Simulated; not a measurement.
# Phonons of Ta(100) film of 4 layers, part 2 of 3

Question: is the lattice of Ta(100) film of 4 layers stable, and if so, what are its coupling constant and resistivity?

DFT LDA, scalar-relativistic, plane waves, PAW.

So far: Starting point; Rough relaxation.

## Step 3: Relaxing cell and atoms

Lattice constant and positions set the bands and the force constants, so the cell is relaxed first.

input.yaml

```yaml
crystal:
  lattice:
    - [3.0313778914, 0.0, 0.0]
    - [0.0, 3.0313778914, 0.0]
    - [0.0, 0.0, 33.730000104]
  atoms:
    - { symbol: Ta, position: [0.0, 0.0, 0.1576730791] }
    - { symbol: Ta, position: [0.5, 0.5, 0.210455471] }
    - { symbol: Ta, position: [0.0, 0.0, 0.2628620491] }
    - { symbol: Ta, position: [0.5, 0.5, 0.315644441] }
  periodic: [true, true, false]
kpoints:
  mp_grid: { grid: [10, 10, 1] }
hamiltonian:
  xc: lda
scf:
  occupations: { method: gaussian, width: 0.1 }
output:
  forces: true
  stress: true
  eigenvalues: true
  write_density: true
  write_potential: true
  elf: true
  volumetric_format: npy
relax:
  adjacent_minimum: "off"
  f_tol: 0.005
  max_steps: 80
  cell: { stress_2d_tol: 0.02 }
```

Run with:

```
$ dft run input.yaml --threads 4 --pin off --max-ram 16384MiB --backend cpu --events-out ev --progress --plain --runs-dir out
```

Numbers of over 12 decimals in the logs are rounded to 6 here.

Output:

```text
[the first part of the log is left out]
  E_aug_tail   = 0.000581  (compensation charges beyond the density's cutoff)
  E_ewald      = 74622.867084
  E_core_change = 1.035611  (= ΣΔE_core)
  E_smearing   = -0.023441  (= −TS)
  E_closure    = -0.000000  (closes the sum)
  Σ components = -38726.430622   (vs F -38726.430622, Δ=0.00e0)
--- Forces (eV/Å), atoms counted from 1 ---
  atom   1  Ta     0.00000000     0.00000000     0.00051925
  atom   2  Ta    -0.00000000    -0.00000000    -0.00017954
  atom   3  Ta    -0.00000000    -0.00000000     0.00017954
  atom   4  Ta    -0.00000000     0.00000000    -0.00051925
  max |Σ_I F_I| component: 1.08e-19 eV/Å
--- 2D stress c σ (N/m, compression-positive) ---
        0.012339       0.000000       0.000000
        0.000000       0.012339       0.000000
        0.000000       0.000000       0.000000
  P = ½ c Tr σ = 0.0123 N/m
--- Band table (eV; the first three rows and the last of 21) ---
[...]
--- Relaxed structure (7 steps of the walk, 6 accepted, 1 SCFs on fresh bases) ---
[...]
cell:  # Å, volume = 320.9295 Å³
    - [3.084584, 0, 0.0]
    - [0, 3.084584, 0.0]
    - [0.0, 0.0, 33.730000104]
  atoms:
    - { symbol: Ta, position: [0, 0, 0.160922] }
    - { symbol: Ta, position: [0.5, 0.5, 0.211168] }
    - { symbol: Ta, position: [0, 0, 0.262150] }
    - { symbol: Ta, position: [0.5, 0.5, 0.312396] }
```

Run time: 30 s. Hardware: 4 threads of Arm Neoverse V2, shared host; peak memory 0.71 GiB.

Step by step:

```csv
step,energy less that of the first step (eV),largest force component (eV/Å),volume (Å³)
1,0.0000,0.1683,309.95
2,-0.0026,0.2384,313.20
3,-0.0104,0.1634,316.81
4,0.0357,0.3270,335.50
5,-0.0153,0.0820,320.77
6,-0.0156,0.0130,320.99
7,-0.0156,0.0004,320.93
8,-0.0164,0.0005,320.93
```

The log counts 1 steps on a newly chosen plane-wave basis, not all of them marked here; energy and pressure can jump at such steps. Relaxation step 4 was tried and not accepted.

| cell as run | before | after | change |
| --- | --- | --- | --- |
| a (Å) | 3.031 | 3.085 | +1.8 % |
| b (Å) | 3.031 | 3.085 | +1.8 % |

The atoms that moved most (Å, along periodic axes as changes of fractional coordinates times the final cell, across vacuum about the mean position):

```csv
atom,dx,dy,dz,length
Ta1,0.000,0.000,0.110,0.110
Ta4,0.000,0.000,-0.110,0.110
Ta3,0.000,0.000,-0.024,0.024
Ta2,0.000,0.000,0.024,0.024
```

The relaxed structure:

```cif
data_structure
_symmetry_space_group_name_H-M 'P 1'
_symmetry_Int_Tables_number 1
_cell_length_a 3.0846
_cell_length_b 3.0846
_cell_length_c 33.7300
_cell_angle_alpha 90.000
_cell_angle_beta 90.000
_cell_angle_gamma 90.000
_cell_volume 320.93
loop_
_atom_site_label
_atom_site_type_symbol
_atom_site_fract_x
_atom_site_fract_y
_atom_site_fract_z
_atom_site_occupancy
Ta1 Ta 0.00000 0.00000 0.16092 1
Ta2 Ta 0.50000 0.50000 0.21117 1
Ta3 Ta 0.00000 0.00000 0.26215 1
Ta4 Ta 0.50000 0.50000 0.31240 1
```

Valence density in the ca plane at fractional y = 0.000, with atoms of Ta within 0.2 Å of it. It is the smooth field of the valence electrons, not physical close to the nuclei.

Ten steps, logarithmic in the rise over the least value, from '0' (0.0 e/Å³) to '9' (4.3 e/Å³), each cell a mean:
```
00000000001258999744447999854322110000000000
00000000001246887544446888644332110000000000
00000000001124555444444555444332210000000000
00000000001123344444444444444432210000000000
00000000001123444444444444444432210000000000
00000000001235676544445676544332110000000000
00000000001258999644447999754332110000000000
00000000001269999754448999853322110000000000
```
Columns run along c (16.0 Å, from fractional 0.00 to 0.47 of the cell), rows up along a (3.1 Å). Atoms in or near the plane, at fractional coordinates: Ta at (0.16, 0.00), Ta at (0.26, 0.00).

Electrostatic potential energy in the ca plane at fractional y = 0.000, with atoms of Ta within 0.2 Å of it. With pseudopotentials it is smooth inside the atoms' cores, unlike the true potential.

Ten even steps from '0' (-66 eV) to '9' (0 eV), each cell a mean:
```
99999999999863001589985100479999999999999999
99999999999986335799987434689999999999999999
99999999999998778999998877899999999999999999
99999999999999999999999999999999999999999999
99999999999998888999999888999999999999999999
99999999999987656899998656789999999999999999
99999999999974113689986212589999999999999999
99999999999862000589984000379999999999999999
```
Columns run along c (16.0 Å, from fractional 0.00 to 0.47 of the cell; values clipped at the 3rd and 97th percentile), rows up along a (3.1 Å). Atoms in or near the plane, at fractional coordinates: Ta at (0.16, 0.00), Ta at (0.26, 0.00).

ELF in the ca plane at fractional y = 0.000, with atoms of Ta within 0.2 Å of it. It is the smooth field of the valence electrons, not physical close to the nuclei.

Ten even steps from '0' (0.00) to '9' (0.70), each cell a mean:
```
00000000112149759646526958824787765321000000
00000000122226997457644798546766654321000000
00000001123322334666665322477644444311000000
00000001234433358865578645797533443211000000
00000001233332246765677423687544443211000000
00000001122223664466653455357655554321000000
00000000122238999446635999735777665321000000
00000000111159428636427715824788765421000000
```
Columns run along c (16.0 Å, from fractional 0.00 to 0.47 of the cell), rows up along a (3.1 Å). Atoms in or near the plane, at fractional coordinates: Ta at (0.16, 0.00), Ta at (0.26, 0.00).

The relaxation ends with a largest force component of 5.2e-4 eV/Å.

## Step 4: Relaxing tightly for phonons

Phonons are second derivatives about the minimum, so the remaining forces must be small: the thresholds are tightened.

input.yaml, the sections that differ from step 3:

```yaml
crystal:
  lattice:
    - [3.0845841066, 0.0, 0.0]
    - [0.0, 3.0845841066, 0.0]
    - [0.0, 0.0, 33.730000104]
  atoms:
    - { symbol: Ta, position: [0.0, 0.0, 0.1609219074] }
    - { symbol: Ta, position: [0.5, 0.5, 0.2111679392] }
    - { symbol: Ta, position: [0.0, 0.0, 0.2621495809] }
    - { symbol: Ta, position: [0.5, 0.5, 0.3123956127] }
  periodic: [true, true, false]
scf:
  occupations: { method: methfessel_paxton, width: 0.2 }
relax:
  adjacent_minimum: "off"
  f_tol: 0.001
  max_steps: 60
  cell: { stress_2d_tol: 0.002 }
# kpoints, hamiltonian, output: as in step 3
```

Output:

```text
[the first part of the log is left out]
  E_aug_tail   = 0.000582  (compensation charges beyond the density's cutoff)
  E_ewald      = 74582.678168
  E_core_change = 1.035611  (= ΣΔE_core)
  E_smearing   = 0.001871  (= −TS)
  E_closure    = -0.000000  (closes the sum)
  Σ components = -38726.418834   (vs F -38726.418834, Δ=0.00e0)
--- Forces (eV/Å), atoms counted from 1 ---
  atom   1  Ta    -0.00000000     0.00000000    -0.00004897
  atom   2  Ta    -0.00000000     0.00000000     0.00001145
  atom   3  Ta    -0.00000000     0.00000000    -0.00001145
  atom   4  Ta    -0.00000000     0.00000000     0.00004897
  max |Σ_I F_I| component: 3.20e-19 eV/Å
--- 2D stress c σ (N/m, compression-positive) ---
        0.000927      -0.000000       0.000000
       -0.000000       0.000927       0.000000
        0.000000       0.000000       0.000000
  P = ½ c Tr σ = 0.0009 N/m
--- Band table (eV; the first three rows and the last of 21) ---
[...]
--- Relaxed structure (4 steps of the walk, 3 accepted, 1 SCFs on fresh bases) ---
[...]
cell:  # Å, volume = 321.1975 Å³
    - [3.085872, 0, 0.0]
    - [0, 3.085872, 0.0]
    - [0.0, 0.0, 33.730000104]
  atoms:
    - { symbol: Ta, position: [0, 0, 0.161000] }
    - { symbol: Ta, position: [0.500000, 0.500000, 0.211173] }
    - { symbol: Ta, position: [0, 0, 0.262145] }
    - { symbol: Ta, position: [0.500000, 0.500000, 0.312318] }
```

The job ended after 21 s (4 threads; peak memory 0.7 GiB; 82 s of CPU time).

Little changed from the start: no atom moved by 0.005 Å and no cell edge by 0.1 %.

ELF in the ca plane at fractional y = 0.000, with atoms of Ta within 0.2 Å of it. It is the smooth field of the valence electrons, not physical close to the nuclei.

Values, 5 rows by 16 columns, each cell a mean:
```
0.00 0.01 0.05 0.14 0.32 0.58 0.40 0.35 0.52 0.50 0.42 0.52 0.37 0.13 0.02 0.00
0.00 0.01 0.06 0.19 0.20 0.33 0.43 0.45 0.32 0.33 0.49 0.35 0.29 0.10 0.02 0.00
0.00 0.01 0.07 0.23 0.26 0.32 0.53 0.44 0.41 0.43 0.48 0.28 0.27 0.10 0.01 0.00
0.00 0.01 0.05 0.17 0.21 0.47 0.39 0.44 0.38 0.37 0.48 0.40 0.31 0.11 0.02 0.00
0.00 0.01 0.04 0.13 0.36 0.45 0.42 0.32 0.48 0.47 0.40 0.55 0.39 0.13 0.02 0.00
```
Columns run along c (16.0 Å, from fractional 0.00 to 0.47 of the cell), rows up along a (3.1 Å). Atoms in or near the plane, at fractional coordinates: Ta at (0.16, 0.00), Ta at (0.26, 0.00).

Valence density in the ca plane at fractional y = 0.000, with atoms of Ta within 0.2 Å of it. It is the smooth field of the valence electrons, not physical close to the nuclei.

Ten steps, logarithmic in the rise over the least value, from '0' (0.0 e/Å³) to '9' (4.3 e/Å³), each cell a mean:
```
00000000001258999744447999854322110000000000
00000000001246887544446888644332110000000000
00000000001124555444444555444332210000000000
00000000001123344444444444444432210000000000
00000000001123444444444444444432210000000000
00000000001235676544445676544332110000000000
00000000001258999644447999754332110000000000
00000000001269999754448999853322110000000000
```
Columns run along c (16.0 Å, from fractional 0.00 to 0.47 of the cell), rows up along a (3.1 Å). Atoms in or near the plane, at fractional coordinates: Ta at (0.16, 0.00), Ta at (0.26, 0.00).

Electrostatic potential energy in the ca plane at fractional y = 0.000, with atoms of Ta within 0.2 Å of it. With pseudopotentials it is smooth inside the atoms' cores, unlike the true potential.

Ten even steps from '0' (-66 eV) to '9' (0 eV), each cell a mean:
```
99999999999863001589985100479999999999999999
99999999999986335799987434689999999999999999
99999999999998778899998877899999999999999999
99999999999999999999999999999999999999999999
99999999999998888999999888999999999999999999
99999999999987656899998656789999999999999999
99999999999974113689986212589999999999999999
99999999999862000589984000379999999999999999
```
Columns run along c (16.0 Å, from fractional 0.00 to 0.47 of the cell; values clipped at the 3rd and 97th percentile), rows up along a (3.1 Å). Atoms in or near the plane, at fractional coordinates: Ta at (0.16, 0.00), Ta at (0.26, 0.00).

## Step 5: Phonons by linear response: q 2×2×1, k 6×6×1

Couplings are defined for a stable lattice alone, so phonons come first.

input.yaml

```yaml
crystal:
  lattice:
    - [3.0858718258, 0.0, 0.0]
    - [0.0, 3.0858718258, 0.0]
    - [0.0, 0.0, 33.730000104]
  atoms:
    - { symbol: Ta, position: [0.0, 0.0, 0.1609998188] }
    - { symbol: Ta, position: [0.5, 0.5, 0.2111725911] }
    - { symbol: Ta, position: [0.0, 0.0, 0.262144929] }
    - { symbol: Ta, position: [0.5, 0.5, 0.3123177013] }
  periodic: [true, true, false]
kpoints:
  mp_grid: { grid: [6, 6, 1] }
hamiltonian:
  xc: lda
scf:
  occupations: { method: methfessel_paxton, width: 0.2 }
output:
  eigenvalues: true
phonons:
  method: dfpt
  qmesh: [2, 2, 1]
  temperatures: { t_max: 1000, t_step: 50 }
  qpath:
    path: [[0.0, 0.0, 0.0], [0.0, 0.5, 0.0], [0.5, 0.5, 0.0], [0.0, 0.0, 0.0]]
    npoints: 10
```

Output:

```text
Warning: crystal.symmetry: narrowed to the stabiliser of the run's FFT grids — unitary ops 16 → 8. A phonons.method: dfpt run fills in the rows of the dynamical matrix that it does not solve by its symmetry operations, which is exact only for operations that map its FFT grids onto themselves: filled in by any other, the frequencies could depend on the order in which like atoms are typed, or, by more than the grids' own error, on where the crystal sits among the grids' points. Excluded: 8 operations. The run can therefore solve more perturbations, solve them on more k-points, or both, and cost more. [rest of the remark cut]
[...]
Crystal: 4 atoms, lattice volume = 321.197 Å³
Basis set: ecut = 420 eV, 6313 PW (Γ), exchange–correlation on 48×48×480 points (8 copies of the dense FFT grid, shifted against one another)
Bands: 32, of which v1, the nominal top of the filled ones, is band 26 counted from 1 (25 counted from 0)
Symmetry: 16 space group operations
k-points: 10 of 36 (irreducible under 8 space group operations)
[...]
SCF iter   1: F=—  HF=-38726.531527 eV  |F-HF|=—  |Δ(HF+E_count)|=         —  Δρ=8.10e-3  dr2=1.83e0  ethr=1.77e-3  ⟨swp⟩=11.8  Hψ=2163  notcnv=0
[...]
SCF iter  12: F=-38726.404233 eV  HF=-38726.404233 eV  |F-HF|=2.91e-11  |Δ(HF+E_count)|=  4.51e-10  S|Δr|=    0.00e0  Δρ=2.95e-8  dr2=3.65e-12  ethr=1.00e-12  ⟨swp⟩=17.6  Hψ=2564  notcnv=0
SCF 1 converged in 12 iterations: F = -38726.404233 eV  dr2 = 3.65e-12
[...]
phonons: the bands overlap, so this run is a metal and interpolates without the dipole-dipole term. If the crystal is really an insulator or semiconductor, its LO-TO splitting is missing
NSCF: frozen V_eff on 10 k-points
WARN: eigensolver did not converge (k=0): 1 band(s) unlocked after 2 eigensolves, warm-restarted (20 sweeps on the last) at ethr=1.51e-12 eV (storage-precision floor; scheduled 1.00e-12 eV) (lowest unlocked band 31, counted from 0; max residual 1.41e-5 eV among the unlocked bands, 1.41e-5 eV over every band; other slots of this pass that fall short are told together in one closing line; warning suppressed until the next SCF loop or pass starts)
WARN: eigensolver did not converge in 3 slots of this pass, the one above among them; of largest residual over every band (k=1): 1 band(s) unlocked (lowest unlocked band 31, counted from 0; max residual 1.93e-2 eV among the unlocked bands, 1.93e-2 eV over every band); of lowest unlocked band (k=0): band 31
[...]
DFPT response loops at q = (0, 0, 0) (fractional): preconditioner auto → none (partly filled bands, converged f_vac=0.709); β = 0.50; Broyden in place of MSR1
[...]
SCF converged after 12 iterations
Stability not checked: this state was not tested for a lower state beside it, because cold or Methfessel-Paxton smearing, or corrected tetrahedra, fill the levels in a way that the test cannot read (fill_not_monotonic; see scf.lower_state_search)
Free energy (F): -38726.404233 eV
[...]
Internal energy: -38726.420131 eV  (E = F + TS)
E sigma→0 (E₀):  -38726.408207 eV
Entropy (-TS):   0.015898 eV (3.975 meV/atom)
Fermi energy:    -4.417906 eV
[...]
--- Band table (eV; the first three rows and the last of 10) ---
  k-point 0: bands = [... 22 lower, -5.2450, -4.8903, -4.5621, -4.2988, -4.2988, -3.5586, -3.5586, -2.8476, ... 2 higher]
  k-point 1: bands = [... 22 lower, -5.4772, -5.0111, -4.7507, -4.4592, -4.3633, -3.7886, -3.5030, -3.1629, ... 2 higher]
  k-point 2: bands = [... 22 lower, -5.2641, -5.2536, -5.2211, -5.0990, -4.5684, -3.7460, -3.6630, -3.2006, ... 2 higher]
  k-point 9: bands = [... 22 lower, -6.4179, -6.4179, -4.6019, -4.6019, -1.9901, -1.9901, -1.5787, -1.5787, ... 2 higher]
--- Phonons (Γ-DFPT): 8 representative perturbations + reference (Σ response iterations 36) ---
  ASR residual: 9.691e-5 → 0.000e0 eV/Å²; symmetrization residual: 3.605e-5 eV/Å²
  The last average, over the group as it would stand without the narrowing to the FFT grids, took up to 6.478e-6 eV/Å² of the zone centre's force constants
  ASR residual per site (eV/Å²): 8.38e-5 7.93e-5 7.42e-5 9.69e-5
  Γ frequencies (cm⁻¹): -22.64 -22.64 0.00 0.00 0.00 61.33 61.33 88.66 140.85 149.81 149.81 219.42
--- Phonons (arbitrary-q DFPT): 3 irreducible q on the 2×2×1 mesh ---
  q = [0.0000, 0.0000, 0.0000] (star 1, of the zone-centre solve; hermiticity 4.21e-6, symmetrization 3.47e-13, taken by the last average 3.78e-7): -22.64 -22.64 -0.00 0.00 0.00 61.33 61.33 88.66 140.85 149.81 149.81 219.42
  q = [0.0000, -0.5000, 0.0000] (star 2, 12 solved perturbations on 16 of 36 k-point pairs; hermiticity 2.62e-6, symmetrization 4.53e-9, taken by the last average 5.72e-7): 9.79 9.79 23.01 23.01 86.94 86.94 115.50 115.50 130.86 130.86 202.45 202.45
  q = [-0.5000, -0.5000, 0.0000] (star 1, 8 solved perturbations in 104 linear systems a pass and spin channel, the states on 16 of 36 k-point pairs; hermiticity 8.44e-6, symmetrization 6.08e-9, taken by the last average 3.63e-7): 50.16 50.16 59.33 59.33 120.83 120.83 159.86 159.86 161.20 161.20 201.30 201.30
  sum rule: each row above includes the acoustic sum rule's correction from the zone centre's row sums; it moved no ω² by more than (0.38 cm⁻¹)²
  mesh force constants: q→R imaginary residual 1.24e-17; ASR residual 9.691e-5 → 0.000e0 eV/Å²; symmetrization residual 5.329e-15 eV/Å²
  interpolated dispersion: 31 rows × 12 modes
  density of states and harmonic sums: on the 20×20×1 q-mesh, interpolated from the force constants of a 2×2×1 supercell (no non-analytic term)
  largest difference from the sums on the solved wave vectors: F 3.11e-2 eV, S 7.57e-5 and C_V 4.46e-5 eV/K
  zero-point energy: 0.075116 eV/cell   skipped modes (ω ≤ 0): 52, of them read as no rigid motion or as one in doubt: 49 (7.250e-1 modes/cell left out, lowest -51.13 cm⁻¹)   left out of the sums: 6.10e-2 of the cell's modes: C_V's classical limit lies that fraction below 3 k_B per atom; for a crystal, a wire or a layer, F and S can be off by more, and a phonons.interpolated_qmesh denser along its periods is the remedy for the sampling
```

The job ended after 2.1 min (4 threads; peak memory 1 GiB; 7.9 min of CPU time).

In the SCF lines HF is the Harris–Foulkes energy and dr2 the Hartree energy of the density residual, in eV; the loop may stop once dr2 is under the threshold and the program's other checks hold. Hψ counts applications of the Hamiltonian.

Numbers from this step:

```
share of imaginary modes in the plain interpolation between solved wavevectors : 0.0605
highest frequency, solved or plainly interpolated                              : 219.4 cm⁻¹
```

Solved on the 2×2×1 mesh alone; all other wavevectors are interpolated. Phonon branches along the path, in cm⁻¹:

```
  point  branch 1  branch 2  branch 3  branch 4  branch 9  branch 10  branch 11  branch 12
      Γ       -23       -23         0         0       141        150        150        219
halfway       -51       -14        18        51       141        148        188        191
      X        10        10        23        23       131        131        202        202
halfway        34        34        59        59       152        152        198        198
      M        50        50        59        59       161        161        201        201
halfway        11        35        36        52       161        173        180        181
      Γ       -23       -23         0         0       141        150        150        219
```

Among the solved wavevectors the lowest mode, translations apart, is -22.6 cm⁻¹, imaginary.

(Continued in part 3 of 3.)

[Logs are printed without paths, hosts, clocks, repeated set-up lines and the standing remarks that a program may print on its own settings, such as how far it seeks lower states.]

[Hosts, paths, dates, database ids (printed as entryN), source tags and the programs' standing remarks are cut or masked in the printed files.]
